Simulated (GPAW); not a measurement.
# STM contrast on 1T-IrS2 monolayer, part 2 of 2

Wanted: filled- and empty-state images of 1T-IrS2 monolayer, with its work function.

GPAW 26.7.0; GPAW, PAW setups; layer in a repeated cell with vacuum, relaxation of atoms and in-plane cell (the session's first sound run).

So far. Step 2 (Relaxation): The relaxation lowered the energy of the cell by 0.293 eV (energies extrapolated to zero smearing; the optimiser's log prints free energies). The largest force left on a free atom is 0.0029 eV/Å.

**3. The slab's potential (continued)**

Local density of states summed over the bias window over a1 and a2. Sample bias -0.5 V, constant height 3.0 Å over the top atom.

Ten even steps from '0' (1.38 × 1e-5 arbitrary) to '9' (5.62 × 1e-5 arbitrary):
```
000123455554321000
001245666665421000
012456788765421000
124568898865421101
235689999865321111
346789998764321112
356899998653211112
456889886543211123
456788765432111123
456666654321111123
345555433211001123
334443322110001122
222222211110011112
111111111111111111
000011111111111111
000001112222211100
000011223333221100
000012334443321000
```
Columns: a1 from 0 to 0.944; rows upwards: a2 from 0 to 0.944.

Tip height over the top atom over a1 and a2. Sample bias 0.5 V, constant current at the mean current 3.0 Å over the top atom.

Ten even steps from '_' (2.81 Å) to '@' (3.17 Å):
```
____::--==++************++==--::____
__::--==++**##%%%%%%##**++==--::____
::--==****##%%@@@@%%##****==--::....
--==++**%%%%@@@@@@%%%%**++==--::..::
==++**##%%@@@@@@@@%%##**++==--::::--
++**##%%@@@@@@@@@@%%##**++==--::--==
++**%%@@@@@@@@@@@@%%**++==--------==
****%%@@@@@@@@@@%%****++==------==++
****%%%%%%%%%%%%****++==--::::--==++
****####%%####****++==--::::::--==++
++************++++==----::::----==++
++++++**++++++====--::::::::::--====
==============----::::::::::::----==
------------------::::--::::--------
::::::::::::::----------------::::::
______....::----==========----::....
______..::--====++++++++====--::..__
______::--==++++******++++==--::____
```
Columns: a1 from 0 to 0.944; rows upwards: a2 from 0 to 0.944.

Local density of states summed over the bias window over a1 and a2. Sample bias 0.5 V, constant height 3.0 Å over the top atom.

Ten even steps from '0' (2.31 × 1e-5 arbitrary) to '9' (5.24 × 1e-5 arbitrary):
```
001123455554321100
011345667665431100
113456788765431100
124578999875421101
235689999865321111
346799999764321112
456899998654221122
457899987543211123
456788765432111123
456676654322111223
445555443221111223
334443322111111122
223322221111111122
111111111111111111
111111111122111111
000001122222221100
000011223333221100
000112344444321100
```
Columns: a1 from 0 to 0.944; rows upwards: a2 from 0 to 0.944.

The potential is flat to 3.6e-5 eV/Å where it is read, so the vacuum is wide enough.

**4. A changed run**

One more run, with changed settings.

The input, run.py:

```python
import json
import numpy as np
from ase import Atoms
from gpaw import GPAW, PW
from gpaw.external import ConstantElectricField

slab = Atoms(
    ['S', 'Ir', 'S'],
    positions=[
        [1.78125, 1.02840, 9.00000],
        [0.00000, 0.00000, 10.19387],
        [-0.00000, 2.05681, 11.38774]],
    cell=[[3.56251, -0.0, 0.0], [-1.78125, 3.08522, 0.0], [0.0, 0.0, 20.3877]],
    pbc=[True, True, False])

slab.calc = GPAW(mode=PW(400), xc='PBE', kpts={'size': (9, 9, 1), 'gamma': True},
                 occupations={'name': 'fermi-dirac', 'width': 0.05}, nbands='160%',
                 convergence={'density': 1e-05}, maxiter=75,
                 poissonsolver={'dipolelayer': 'xy'},
                 external=ConstantElectricField(1.5, [0, 0, 1]),
                 symmetry={'tolerance': 1e-3}, txt='slab.txt')
result = {}
energy = slab.get_potential_energy()
fermi = slab.calc.get_fermi_level()
v = slab.calc.get_electrostatic_potential().mean((0, 1)) - fermi
n = slab.calc.get_pseudo_density().mean((0, 1))
L = slab.cell[2, 2]
z = np.arange(len(v)) * L / len(v)
low, high = slab.positions[:, 2].min(), slab.positions[:, 2].max()
below, above = np.interp([low - 6.8, high + 6.8], z, v)
slopes = [np.interp(x, z, np.gradient(v, z)) for x in (low - 6.8, high + 6.8)]
eps = np.array([[slab.calc.get_eigenvalues(k, s) for k in range(len(slab.calc.get_ibz_k_points()))]
                for s in range(slab.calc.get_number_of_spins())]) - fermi
top, bottom = eps[eps < 0].max(), eps[eps > 0].min()
dipole = slab.get_dipole_moment()[2]
print(f'energy {energy:.4f} eV, Fermi level {fermi:.4f} eV, dipole {dipole:.5f} e A')
print(f'potential 6.8 A off the faces, from the Fermi level: lower {below:.4f} eV, upper {above:.4f} eV')
print(f'slope of the potential there: lower {slopes[0]:.5f}, upper {slopes[1]:.5f} eV/A')
print(f'nearest levels on the mesh: {top:.4f} and {bottom:.4f} eV')
print('magnetic moment', round(slab.get_magnetic_moment(), 3))
result.update(energy=energy, fermi=fermi, dipole=dipole, below=below, above=above, slopes=slopes, edges=[top, bottom],
              z=z.tolist(), v=v.tolist(), n=n.tolist(), positions=slab.positions.tolist(),
              forces=slab.get_forces(apply_constraint=False).tolist(), moments=slab.get_magnetic_moments().tolist())
json.dump(result, open('result.json', 'w'))
```

Started as:

```
$ OMP_NUM_THREADS=1 OPENBLAS_NUM_THREADS=1 python run.py
```

It took 2.3 min on 1 thread of Arm Neoverse V1, shared host; peak memory 0.27 GiB.

The run finished. A setting was moved off its sound value on purpose, so it serves as a test and not as the result.

The fault put into the input: a field far too strong (field = 1.5).

Side by side:

```
                     quantity  this run  sound run  difference
dipole along the normal (e·Å)   0.65662   4.519e-4       0.656
```

One result that differs is the dipole along the normal, 0.657 e·Å against 4.5e-4 e·Å.

**5. Summary of results**

```json
{"work function, upper and lower face": "5.865 and 5.872 eV", "dipole along the normal": "4.5e-4 e Å", "corrugation at -0.5 V": "0.577 Å", "corrugation at 0.5 V": "0.360 Å"}
```

In words: The corrugation at constant current is largest at -0.5 V, where the tip height varies by 0.58 Å over the cell. Negative sample bias images filled states, positive bias empty ones. The images are of Tersoff-Hamann type: an s-wave tip, no tip-sample forces, heights closer than in a microscope. The starting lattice was a guess from atomic radii; the relaxation moved it by 6 %. The small printed dipole stands for a step of -7.4 meV from the lower to the upper face, and the probes find -6.6 meV; values this small are near the numerical noise of both. The cell holds an odd number of electrons, so without spin polarisation it must come out metallic and without a moment, whatever its true state. The layer's cell and atoms come from the relaxation; spin-orbit coupling and temperature are left out.

[Logs are printed without paths, hosts, clocks, repeated set-up lines and the standing remarks that a program may print on its own settings, such as how far it seeks lower states.]

[Hosts, paths, dates, database ids (printed as entryN), source tags and the programs' standing remarks are cut or masked in the printed files.]
